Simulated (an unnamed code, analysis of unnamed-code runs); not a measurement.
# Cs2ThCl6 (P-3m1): a line between two Cl sites for an added hole, part 2 of 3

Question: does an added hole stay on the Cl atom where it is started in Cs2ThCl6 (P-3m1), and if so, how high is the barrier for a hop to another Cl site nearby? Model: a cell of 54 host atoms.

unnamed code; plane-wave PAW DFT, PBEsol+U; relaxation of all atoms of a supercell at fixed charge in a uniform background; PAW set soft_1.

So far. Step 2 (The cell without the carrier): The largest displacement from an ideal site is 0.119 Å.

### 3. The hole on the first site

The nearest neighbour or neighbours of the site start displaced and the site's starting moment is changed by the carrier's spin, since a carrier doesn't trap itself in the undistorted lattice.

A.relax/input.yaml reads:

```yaml
crystal:
  lattice:
    - [11.32691251, 6.53959599, 0.0]
    - [-11.32691251, 6.53959599, 0.0]
    - [0.0, 0.0, 12.03132118]
  atoms:
    - { symbol: Cs, position: [0.000768, 0.334547, 0.141831] }
    - { symbol: Cs, position: [0.334205, 0.001057, 0.142133] }
    - { symbol: Cs, position: [0.666952, 0.667109, 0.142244] }
    - { symbol: Cs, position: [0.000227, 0.667171, 0.358097] }
    - { symbol: Cs, position: [0.333911, 0.33418, 0.358258] }
    - { symbol: Cs, position: [0.667558, 0.001316, 0.35792] }
    - { symbol: Th, position: [0.000588, 0.000575, 0.000163] }
    - { symbol: Th, position: [0.333974, 0.667418, 4.1e-05] }
    - { symbol: Th, position: [0.66716, 0.334271, 9.0e-05] }
    - { symbol: Cl, position: [-4.9e-05, 0.175583, 0.376711] }
    - { symbol: Cl, position: [0.333643, 0.842722, 0.377252] }
    - { symbol: Cl, position: [0.668539, 0.509583, 0.377056], spin: 1.0 }
    - { symbol: Cl, position: [0.15927, 0.491994, 0.376625] }
    - { symbol: Cl, position: [0.492594, 0.158532, 0.377297] }
    - { symbol: Cl, position: [0.825757, 0.825569, 0.37658] }
    - { symbol: Cl, position: [0.17627, 0.001664, 0.377236] }
    - { symbol: Cl, position: [0.509586, 0.667305, 0.37771] }
    - { symbol: Cl, position: [0.842539, 0.33379, 0.377339] }
    - { symbol: Cl, position: [0.001287, 0.825686, 0.123204] }
    - { symbol: Cl, position: [0.334495, 0.492239, 0.122743] }
    - { symbol: Cl, position: [0.666347, 0.158478, 0.123033] }
    - { symbol: Cl, position: [0.175796, 0.175826, 0.1232] }
    - { symbol: Cl, position: [0.508952, 0.841938, 0.123799] }
    - { symbol: Cl, position: [0.842514, 0.509547, 0.122967] }
    - { symbol: Cl, position: [0.158767, 0.666821, 0.12373] }
    - { symbol: Cl, position: [0.492565, 0.334196, 0.12435] }
    - { symbol: Cl, position: [0.825119, 0.000443, 0.12287] }
    - { symbol: Cs, position: [0.000956, 0.334352, 0.642347] }
    - { symbol: Cs, position: [0.333931, 0.000537, 0.642141] }
    - { symbol: Cs, position: [0.667356, 0.667909, 0.642021] }
    - { symbol: Cs, position: [0.001144, 0.667887, 0.85799] }
    - { symbol: Cs, position: [0.334029, 0.334113, 0.857828] }
    - { symbol: Cs, position: [0.667524, 0.00061, 0.858131] }
    - { symbol: Th, position: [0.000473, 0.000813, 0.500001] }
    - { symbol: Th, position: [0.333948, 0.667461, 0.499909] }
    - { symbol: Th, position: [0.667329, 0.32118, 0.50958] }
    - { symbol: Cl, position: [0.000365, 0.175688, 0.877069] }
    - { symbol: Cl, position: [0.333236, 0.842806, 0.877796] }
    - { symbol: Cl, position: [0.665947, 0.508835, 0.876966] }
    - { symbol: Cl, position: [0.158516, 0.492312, 0.877131] }
    - { symbol: Cl, position: [0.491436, 0.159459, 0.87712] }
    - { symbol: Cl, position: [0.825777, 0.825137, 0.876781] }
    - { symbol: Cl, position: [0.175743, 0.000992, 0.876718] }
    - { symbol: Cl, position: [0.509344, 0.668206, 0.876624] }
    - { symbol: Cl, position: [0.842502, 0.333886, 0.877642] }
    - { symbol: Cl, position: [0.001146, 0.825641, 0.62272] }
    - { symbol: Cl, position: [0.333372, 0.492268, 0.623486] }
    - { symbol: Cl, position: [0.667169, 0.15881, 0.623828] }
    - { symbol: Cl, position: [0.174979, 0.176164, 0.62345] }
    - { symbol: Cl, position: [0.508342, 0.842714, 0.623703] }
    - { symbol: Cl, position: [0.842108, 0.509086, 0.62402] }
    - { symbol: Cl, position: [0.157985, 0.666352, 0.622744] }
    - { symbol: Cl, position: [0.491279, 0.334, 0.622072] }
    - { symbol: Cl, position: [0.824473, -6.7e-05, 0.622729] }
total_charge: 1
basis:
  ecutwfc: 420
  xc_grid: 2
hamiltonian:
  xc: pbesol
  hubbard:
    sites:
      - { species: Th, l: f, u_eff: 5.0 }
      - { species: Cl, l: p, u_eff: 7.0 }
    projectors: ortho-atomic
  pseudopotentials: { kind: paw, paw: { folder: soft_1 }, xc_functional: pbe }
kpoints:
  mp_grid: { grid: [1, 1, 1] }
magnetization:
  spin_polarized: true
  initial_magnetization: 1
  spin_locking: { lock_magnetization: hard }
scf:
  occupations: { method: fermi_dirac, width: 0.01 }
  max_iter: 120
  lower_state_search: "off"
output:
  forces: true
relax:
  f_tol: 0.015
  max_steps: 70
  escape_saddle: false
checkpoint:
  write: "../A.relax.run"
  compress: false
  write_wavefunctions: true
  write_every: 100000
```

Started as:

```sh
dft run input.yaml --threads 4 --pin off --max-ram 9420MiB --backend cpu --events-out ev --progress --plain --runs-dir out
```

Numbers of over 12 decimals in the logs are rounded to 6 here.

Log:

```text
[...]
Crystal: 54 atoms, lattice volume = 1782.402 Å³
Basis set: ecut = 420 eV, 34841 PW (Γ), exchange–correlation on 180×180×162 points (8 copies of the dense FFT grid, shifted against one another)
Bands: 270, of which v1, the nominal top of the filled ones, is band 216 counted from 1 (215 counted from 0)
Symmetry: 1 space group operations
[...]
k-points: 1
[...]
Starting moments: Σ|m| = 1 μB on 1 of 54 sites
[...]
SCF iter   1: F=—  HF=-183647.180759 eV  |F-HF|=—  |Δ(HF+E_count)|=         —  Δρ=1.45e-2 (↑1.34e-2 ↓1.45e-2)  dr2=2.43e1  dr2_m=1.35e-1  M=1.000 μB ∫|m|=1.137 μB  β_m=0.30  ethr=3.10e-3  ⟨swp⟩=7.0  Hψ=2457  notcnv=0
[...]
spin=Collinear: Resta preconditioning applied to the charge; magnetization (m = ρ↑ − ρ↓) channel mixes plain (no charge-response kernel on spin).
SCF iter   2: F=—  HF=-183646.886746 eV  |F-HF|=—  |Δ(HF+E_count)|=   2.94e-1  Δρ=1.05e-2 (↑9.30e-3 ↓1.05e-2)  dr2=1.37e1  dr2_m=9.09e-2  M=1.000 μB ∫|m|=1.231 μB  β_m=0.65  ethr=3.10e-3  ⟨swp⟩=3.0  Hψ=829  notcnv=0
[...]
SCF iter  12: F=-183646.326722 eV  HF=-183646.326722 eV  |F-HF|=9.89e-8  |Δ(HF+E_count)|=   2.22e-6  Δρ=1.56e-6 (↑1.55e-6 ↓1.56e-6)  dr2=2.31e-7  dr2_m=4.24e-9  M=1.000 μB ∫|m|=1.067 μB  ethr=4.17e-10  ⟨swp⟩=1.5  Hψ=1721  notcnv=0
SCF 1 converged in 12 iterations: F = -183646.326722 eV  dr2 = 2.31e-7
[...]
relax step   1: F+E_penalty+E_count = -183646.32672199 eV  Δ(F+E_penalty+E_count) = +0.000e0 eV  max|allowed force component| = 1.007e0 eV/Å  Δτ_max = 0.0000 Å  (12 SCF iters, dr2 threshold 5.63e-6 eV, accepted)
[...]
relax step   2: F+E_penalty+E_count = -183646.81682977 eV  Δ(F+E_penalty+E_count) = -4.901e-1 eV  max|allowed force component| = 5.079e-1 eV/Å  Δτ_max = 0.1949 Å  (10 SCF iters, dr2 threshold 6.34e-5 eV, accepted)
relax step   3: F+E_penalty+E_count = -183646.99843913 eV  Δ(F+E_penalty+E_count) = -1.816e-1 eV  max|allowed force component| = 2.323e-1 eV/Å  Δτ_max = 0.1421 Å  (10 SCF iters, dr2 threshold 1.61e-5 eV, accepted)
relax step   4: F+E_penalty+E_count = -183647.05098420 eV  Δ(F+E_penalty+E_count) = -5.255e-2 eV  max|allowed force component| = 9.509e-2 eV/Å  Δτ_max = 0.1114 Å  (9 SCF iters, dr2 threshold 1.13e-5 eV, accepted)
relax step   5: F+E_penalty+E_count = -183647.08408453 eV  Δ(F+E_penalty+E_count) = -3.310e-2 eV  max|allowed force component| = 9.691e-2 eV/Å  Δτ_max = 0.1275 Å  (10 SCF iters, dr2 threshold 1.51e-6 eV, accepted)
relax step   6: F+E_penalty+E_count = -183647.10160968 eV  Δ(F+E_penalty+E_count) = -1.753e-2 eV  max|allowed force component| = 8.777e-2 eV/Å  Δτ_max = 0.1052 Å  (6 SCF iters, dr2 threshold 1.57e-6 eV, accepted)
relax step   7: F+E_penalty+E_count = -183647.11565008 eV  Δ(F+E_penalty+E_count) = -1.404e-2 eV  max|allowed force component| = 8.443e-2 eV/Å  Δτ_max = 0.0892 Å  (6 SCF iters, dr2 threshold 6.32e-6 eV, accepted)
relax step   8: F+E_penalty+E_count = -183647.12864027 eV  Δ(F+E_penalty+E_count) = -1.299e-2 eV  max|allowed force component| = 1.093e-1 eV/Å  Δτ_max = 0.1106 Å  (9 SCF iters, dr2 threshold 5.85e-6 eV, accepted)
relax step   9: F+E_penalty+E_count = -183647.15086127 eV  Δ(F+E_penalty+E_count) = -2.222e-2 eV  max|allowed force component| = 2.173e-1 eV/Å  Δτ_max = 0.1978 Å  (10 SCF iters, dr2 threshold 1.11e-5 eV, accepted)
relax step  10: F+E_penalty+E_count = -183647.19945625 eV  Δ(F+E_penalty+E_count) = -4.859e-2 eV  max|allowed force component| = 3.231e-1 eV/Å  Δτ_max = 0.1950 Å  (10 SCF iters, dr2 threshold 4.72e-5 eV, accepted)
relax step  11: F+E_penalty+E_count = -183647.28384495 eV  Δ(F+E_penalty+E_count) = -8.439e-2 eV  max|allowed force component| = 4.272e-1 eV/Å  Δτ_max = 0.1941 Å  (11 SCF iters, dr2 threshold 1.00e-4 eV, accepted)
relax step  12: F+E_penalty+E_count = -183647.40026393 eV  Δ(F+E_penalty+E_count) = -1.164e-1 eV  max|allowed force component| = 3.690e-1 eV/Å  Δτ_max = 0.1949 Å  (11 SCF iters, dr2 threshold 1.00e-4 eV, accepted)
relax step  13: F+E_penalty+E_count = -183647.38985952 eV  Δ(F+E_penalty+E_count) = +1.040e-2 eV  max|allowed force component| = 5.963e-1 eV/Å  Δτ_max = 0.1908 Å  (12 SCF iters, dr2 threshold 1.00e-4 eV, rejected (line search))
relax step  14: F+E_penalty+E_count = -183647.46993346 eV  Δ(F+E_penalty+E_count) = -6.967e-2 eV  max|allowed force component| = 1.641e-1 eV/Å  Δτ_max = 0.0954 Å  (14 SCF iters, accepted)
relax step  15: F+E_penalty+E_count = -183647.47500539 eV  Δ(F+E_penalty+E_count) = -5.072e-3 eV  max|allowed force component| = 2.257e-1 eV/Å  Δτ_max = 0.0955 Å  (10 SCF iters, dr2 threshold 5.32e-6 eV, accepted)
relax step  16: F+E_penalty+E_count = -183647.49313019 eV  Δ(F+E_penalty+E_count) = -1.812e-2 eV  max|allowed force component| = 5.653e-2 eV/Å  Δτ_max = 0.0372 Å  (8 SCF iters, dr2 threshold 1.01e-5 eV, accepted)
relax step  17: F+E_penalty+E_count = -183647.46651200 eV  Δ(F+E_penalty+E_count) = +2.662e-2 eV  max|allowed force component| = 1.595e-1 eV/Å  Δτ_max = 0.2000 Å  (16 SCF iters, rejected (line search))
relax step  18: F+E_penalty+E_count = -183647.50152941 eV  Δ(F+E_penalty+E_count) = -8.399e-3 eV  max|allowed force component| = 2.570e-2 eV/Å  Δτ_max = 0.0654 Å  (16 SCF iters, accepted)
relax step  19: F+E_penalty+E_count = -183647.50687327 eV  Δ(F+E_penalty+E_count) = -5.344e-3 eV  max|allowed force component| = 2.864e-2 eV/Å  Δτ_max = 0.1000 Å  (17 SCF iters, accepted)
relax step  20: F+E_penalty+E_count = -183647.50960999 eV  Δ(F+E_penalty+E_count) = -2.737e-3 eV  max|allowed force component| = 3.028e-2 eV/Å  Δτ_max = 0.0799 Å  (15 SCF iters, accepted)
relax step  21: F+E_penalty+E_count = -183647.51167011 eV  Δ(F+E_penalty+E_count) = -2.060e-3 eV  max|allowed force component| = 2.301e-2 eV/Å  Δτ_max = 0.0176 Å  (5 SCF iters, dr2 threshold 9.17e-7 eV, accepted)
relax step  22: F+E_penalty+E_count = -183647.51452784 eV  Δ(F+E_penalty+E_count) = -2.858e-3 eV  max|allowed force component| = 1.998e-2 eV/Å  Δτ_max = 0.0821 Å  (15 SCF iters, dr2 threshold 3.06e-7 eV, accepted)
relax step  23: F+E_penalty+E_count = -183647.51545554 eV  Δ(F+E_penalty+E_count) = -9.277e-4 eV  max|allowed force component| = 2.484e-2 eV/Å  Δτ_max = 0.1206 Å  (15 SCF iters, dr2 threshold 2.31e-7 eV, accepted)
relax step  24: F+E_penalty+E_count = -183647.51660430 eV  Δ(F+E_penalty+E_count) = -1.149e-3 eV  max|allowed force component| = 1.627e-2 eV/Å  Δτ_max = 0.0293 Å  (9 SCF iters, dr2 threshold 4.65e-7 eV, accepted)
relax step  25: F+E_penalty+E_count = -183647.51710939 eV  Δ(F+E_penalty+E_count) = -5.051e-4 eV  max|allowed force component| = 1.828e-2 eV/Å  Δτ_max = 0.0117 Å  (9 SCF iters, accepted)
relax step  26: F+E_penalty+E_count = -183647.51765081 eV  Δ(F+E_penalty+E_count) = -5.414e-4 eV  max|allowed force component| = 1.143e-2 eV/Å  Δτ_max = 0.0292 Å  (12 SCF iters, accepted)
relax step  27: F+E_penalty+E_count = -183647.51805726 eV  Δ(F+E_penalty+E_count) = -4.065e-4 eV  max|allowed force component| = 1.447e-2 eV/Å  Δτ_max = 0.0239 Å  (11 SCF iters, accepted)
relax step  28: F+E_penalty+E_count = -183647.51833556 eV  Δ(F+E_penalty+E_count) = -2.783e-4 eV  max|allowed force component| = 1.429e-2 eV/Å  Δτ_max = 0.0165 Å  (10 SCF iters, accepted)
relax step  29: F+E_penalty+E_count = -183647.51862331 eV  Δ(F+E_penalty+E_count) = -2.877e-4 eV  max|allowed force component| = 1.505e-2 eV/Å  Δτ_max = 0.0168 Å  (10 SCF iters, accepted)
SCF iter   1: F=—  HF=-183647.518597 eV  |F-HF|=—  |Δ(HF+E_count)|=         —  Δρ=2.07e-4 (↑1.79e-4 ↓2.07e-4)  dr2=3.21e-3  dr2_m=4.80e-5  M=1.000 μB ∫|m|=1.056 μB  β_m=0.30  ethr=8.89e-6  ⟨swp⟩=6.0  Hψ=1459  notcnv=0  defer=101
[...]
SCF iter  10: F=-183647.518940 eV  HF=-183647.518940 eV  |F-HF|=1.02e-8  |Δ(HF+E_count)|=   1.88e-6  Δρ=3.43e-7 (↑2.31e-7 ↓3.43e-7)  dr2=7.45e-9  dr2_m=3.54e-10  M=1.000 μB ∫|m|=1.056 μB  ethr=4.73e-12  ⟨swp⟩=1.5  Hψ=2167  notcnv=0
SCF 30 converged in 10 iterations: F = -183647.518940 eV  dr2 = 7.45e-9
relax step  30: F+E_penalty+E_count = -183647.51893983 eV  Δ(F+E_penalty+E_count) = -3.165e-4 eV  max|allowed force component| = 1.185e-2 eV/Å  Δτ_max = 0.0239 Å  (10 SCF iters, accepted)
NSCF: frozen V_eff on 1 k-points
[...]
SCF converged after 10 iterations
Stability checked in part: among states of this total moment the steps that led to this state did not find it unstable. No probe was made; neither looks for a lower state of another moment (fixed_total_moment; see scf.lower_state_search)
Magnetization: 1.0000 μB (216.0000 up, 215.0000 down)
Absolute magnetization: 1.0576 μB (∫|ρ↑−ρ↓|, with the PAW one-centre terms)
[...]
Per-site moments (μB) at R_I (Å): [(1.183088930293927e-6, 1.390523), (1.6328414920914925e-6, 1.386778), (-2.4195762125064285e-5, 1.407382), [... 51 left out ...]
Free energy (F): -183647.518940 eV
[...]
Internal energy: -183647.518940 eV  (E = F + TS)
E sigma→0 (E₀):  -183647.518940 eV
Fermi energy:    2.454318 (↑ 2.801765, ↓ 2.450605) eV
[...]
--- Forces (eV/Å), atoms counted from 1 ---
  atom   1  Cs    -0.00052076     0.00025014     0.00014306
  atom   2  Cs     0.00027357    -0.00144693    -0.00037889
  [... 1 atom left out ...]
  atom   4  Cs    -0.00012630    -0.00137159    -0.00159296
  [... 7 atoms left out ...]
  atom  12  Cl    -0.00690973    -0.00001572     0.00435567
  [... 1 atom left out ...]
  atom  14  Cl     0.00158652    -0.00070021    -0.00117198
  atom  15  Cl     0.00118849    -0.00297777    -0.00085305
  [... 2 atoms left out ...]
  atom  18  Cl     0.00291791     0.00515151    -0.00485508
  [... 11 atoms left out ...]
  atom  30  Cs    -0.00599579     0.00152647     0.00095167
  [... 5 atoms left out ...]
  atom  36  Th     0.00080515    -0.00484999     0.00913242
  [... 9 atoms left out ...]
  atom  46  Cl    -0.00070749    -0.00090735    -0.00261196
  [... 4 atoms left out ...]
  atom  51  Cl     0.00241766    -0.00405207     0.00218910
  [... 1 atom left out ...]
  atom  53  Cl    -0.00142082    -0.00054724    -0.00057189
  [... 1 atom left out ...]
  max |Σ_I F_I| component: 1.32e-5 eV/Å
--- Band table (eV) ---
[...]
Occupation matrices written to <dir>
--- Relaxed structure (30 steps of the walk, 28 accepted, 0 SCFs on fresh bases) ---
  F+E_penalty+E_count = -183647.51893983 eV   max|allowed force component| = 1.185e-2 eV/Å
  atoms:
    - { symbol: Cs, position: [-0.002678, 0.327335, 0.161906] }
    - { symbol: Cs, position: [0.323280, -0.021188, 0.151338] }
    [... 1 atom left out ...]
    - { symbol: Cs, position: [-0.002804, 0.665382, 0.362431] }
    [... 7 atoms left out ...]
    - { symbol: Cl, position: [0.669437, 0.493579, 0.332834] }
    [... 1 atom left out ...]
    - { symbol: Cl, position: [0.512416, 0.179863, 0.430767] }
    - { symbol: Cl, position: [0.829257, 0.804647, 0.383403] }
    [... 2 atoms left out ...]
    - { symbol: Cl, position: [0.831895, 0.358527, 0.419014] }
    [... 11 atoms left out ...]
    - { symbol: Cs, position: [0.661796, 0.687411, 0.655641] }
    [... 5 atoms left out ...]
    - { symbol: Th, position: [0.674781, 0.327639, 0.585922] }
    [... 9 atoms left out ...]
    - { symbol: Cl, position: [0.031524, 0.854462, 0.635993] }
    [... 4 atoms left out ...]
    - { symbol: Cl, position: [0.825756, 0.564744, 0.600978] }
    [... 1 atom left out ...]
    - { symbol: Cl, position: [0.508792, 0.395778, 0.600248] }
    [... 1 atom left out ...]
```

Elapsed: 34 min, on 4 threads of Arm Neoverse N1, shared host; peak memory 3.1 GiB; 2.3 h of CPU time.

The steps of the relaxation (22 of 30):

| step | energy less that of the first step (eV) | largest force component (eV/Å) |
| --- | --- | --- |
| 1 | 0.0000 | 1.0070 |
| 2 | -0.4901 | 0.5079 |
| 4 | -0.7243 | 0.0951 |
| 5 | -0.7574 | 0.0969 |
| 7 | -0.7889 | 0.0844 |
| 8 | -0.8019 | 0.1093 |
| 9 | -0.8241 | 0.2173 |
| 11 | -0.9571 | 0.4272 |
| 12 | -1.0735 | 0.3690 |
| 13 | -1.0631 | 0.5963 |
| 15 | -1.1483 | 0.2257 |
| 16 | -1.1664 | 0.0565 |
| 18 | -1.1748 | 0.0257 |
| 19 | -1.1802 | 0.0286 |
| 20 | -1.1829 | 0.0303 |
| 22 | -1.1878 | 0.0200 |
| 23 | -1.1887 | 0.0248 |
| 24 | -1.1899 | 0.0163 |
| 26 | -1.1909 | 0.0114 |
| 27 | -1.1913 | 0.0145 |
| 29 | -1.1919 | 0.0150 |
| 30 | -1.1922 | 0.0118 |

Relaxation steps 13, 17 were tried and not accepted.

The atoms that moved most (Å):

| atom | dx | dy | dz | length |
| --- | --- | --- | --- | --- |
| Cl45 | -0.717 | 0.113 | -0.953 | 1.198 |
| Cl41 | -0.164 | 0.526 | -1.003 | 1.144 |
| Th36 | 0.011 | 0.091 | 0.918 | 0.923 |
| Cl51 | -0.816 | 0.257 | -0.277 | 0.899 |
| Cl53 | -0.501 | 0.519 | -0.263 | 0.768 |
| Cl14 | -0.017 | 0.269 | 0.643 | 0.698 |
| Cl26 | 0.387 | -0.473 | -0.265 | 0.667 |
| Cl18 | -0.401 | 0.092 | 0.501 | 0.648 |

The moves above count from the input, in which the site's nearest neighbours were already displaced; the distances below compare with the cell without the carrier.

Distances from Cl12 without and with the hole:

| atom | without (Å) | with (Å) |
| --- | --- | --- |
| Th36 | 2.73 | 3.76 |
| Cs3 | 3.50 | 3.55 |
| Cl17 | 3.59 | 3.50 |
| Cl18 | 3.96 | 3.53 |

The largest changes of the moments are 0.93 μB on Cl12, 0.00 μB on Cl17 and 0.00 μB on Cl24. The largest part sits on the chosen site.

### 4. The hole on the second site

The same start is made on the second site, to get the end of the hop.

B.relax/input.yaml reads:

```yaml
crystal:
  lattice:
    - [11.32691251, 6.53959599, 0.0]
    - [-11.32691251, 6.53959599, 0.0]
    - [0.0, 0.0, 12.03132118]
  atoms:
    - { symbol: Cs, position: [0.000768, 0.334547, 0.141831] }
    - { symbol: Cs, position: [0.334205, 0.001057, 0.142133] }
[... 1 atom line left out ...]
    - { symbol: Cs, position: [0.000227, 0.667171, 0.358097] }
[... 7 atom lines left out ...]
    - { symbol: Cl, position: [0.668539, 0.509583, 0.377056] }
[... 17 atom lines left out ...]
    - { symbol: Cs, position: [0.667356, 0.667909, 0.642021] }
[... 5 atom lines left out ...]
    - { symbol: Th, position: [0.654582, 0.321234, 0.49146] }
[... 14 atom lines left out ...]
    - { symbol: Cl, position: [0.842108, 0.509086, 0.62402], spin: 1.0 }
[... 1 atom line left out ...]
    - { symbol: Cl, position: [0.491279, 0.334, 0.622072] }
    - { symbol: Cl, position: [0.824473, -6.7e-05, 0.622729] }
total_charge: 1
basis:
  ecutwfc: 420
  xc_grid: 2
hamiltonian:
  xc: pbesol
  hubbard:
    sites:
      - { species: Th, l: f, u_eff: 5.0 }
      - { species: Cl, l: p, u_eff: 7.0 }
    projectors: ortho-atomic
  pseudopotentials: { kind: paw, paw: { folder: soft_1 }, xc_functional: pbe }
kpoints:
  mp_grid: { grid: [1, 1, 1] }
magnetization:
  spin_polarized: true
  initial_magnetization: 1
  spin_locking: { lock_magnetization: hard }
scf:
  occupations: { method: fermi_dirac, width: 0.01 }
  max_iter: 120
  lower_state_search: "off"
output:
  forces: true
relax:
  f_tol: 0.015
  max_steps: 70
  escape_saddle: false
checkpoint:
  write: "../B.relax.run"
  compress: false
  write_wavefunctions: true
  write_every: 100000
```

Log:

```text
[...]
Crystal: 54 atoms, lattice volume = 1782.402 Å³
Basis set: ecut = 420 eV, 34841 PW (Γ), exchange–correlation on 180×180×162 points (8 copies of the dense FFT grid, shifted against one another)
Bands: 270, of which v1, the nominal top of the filled ones, is band 216 counted from 1 (215 counted from 0)
Symmetry: 1 space group operations
[...]
k-points: 1
[...]
Starting moments: Σ|m| = 1 μB on 1 of 54 sites
[...]
SCF iter   1: F=—  HF=-183647.181763 eV  |F-HF|=—  |Δ(HF+E_count)|=         —  Δρ=1.45e-2 (↑1.34e-2 ↓1.45e-2)  dr2=2.43e1  dr2_m=1.35e-1  M=1.000 μB ∫|m|=1.138 μB  β_m=0.30  ethr=3.10e-3  ⟨swp⟩=7.0  Hψ=2456  notcnv=0
[...]
F+E_penalty+E_count = -183647.51685975 eV   max|allowed force component| = 1.403e-2 eV/Å
  atoms:
    - { symbol: Cs, position: [0.009203, 0.341675, 0.154369] }
    - { symbol: Cs, position: [0.308779, -0.026086, 0.142897] }
    [... 1 atom left out ...]
    - { symbol: Cs, position: [0.021310, 0.692576, 0.344954] }
    [... 7 atoms left out ...]
    - { symbol: Cl, position: [0.730273, 0.556124, 0.398845] }
    [... 1 atom left out ...]
    - { symbol: Cl, position: [0.465354, 0.108788, 0.375015] }
    - { symbol: Cl, position: [0.840531, 0.856644, 0.343661] }
    [... 2 atoms left out ...]
    - { symbol: Cl, position: [0.896689, 0.405188, 0.399325] }
    [... 11 atoms left out ...]
    - { symbol: Cs, position: [0.656880, 0.644574, 0.644726] }
    [... 5 atoms left out ...]
    - { symbol: Th, position: [0.659881, 0.321456, 0.413447] }
    [... 9 atoms left out ...]
    - { symbol: Cl, position: [-0.029399, 0.796616, 0.613694] }
    [... 4 atoms left out ...]
    - { symbol: Cl, position: [0.825422, 0.492529, 0.666526] }
    [... 1 atom left out ...]
    - { symbol: Cl, position: [0.514831, 0.338510, 0.569904] }
    [... 1 atom left out ...]
[key lines of the parts left out:]
SCF converged after 9 iterations
Magnetization: 1.0000 μB (216.0000 up, 215.0000 down)
Free energy (F): -183647.516860 eV
Fermi energy:    2.453555 (↑ 2.803538, ↓ 2.449855) eV
```

Run time: 29 min. Hardware: 4 threads; peak memory 3 GiB; 1.9 h of CPU time.

Distances from Cl51 without and with the hole:

| atom | without (Å) | with (Å) |
| --- | --- | --- |
| Th36 | 2.73 | 3.76 |
| Cs31 | 3.50 | 3.56 |
| Cl46 | 3.59 | 3.50 |
| Cl48 | 3.97 | 3.56 |
| Cl52 | 3.58 | 3.56 |

The largest changes of the moments are 0.93 μB on Cl51, 0.00 μB on Cl46 and 0.00 μB on Cl52. The largest part sits on the chosen site.

[end of part 2 of 3]

[Logs are printed without paths, hosts, clocks, repeated set-up lines and the standing remarks that a program may print on its own settings, such as how far it seeks lower states.]

[Hosts, paths, dates, database ids (printed as entryN), source tags and the programs' standing remarks are cut or masked in the printed files.]
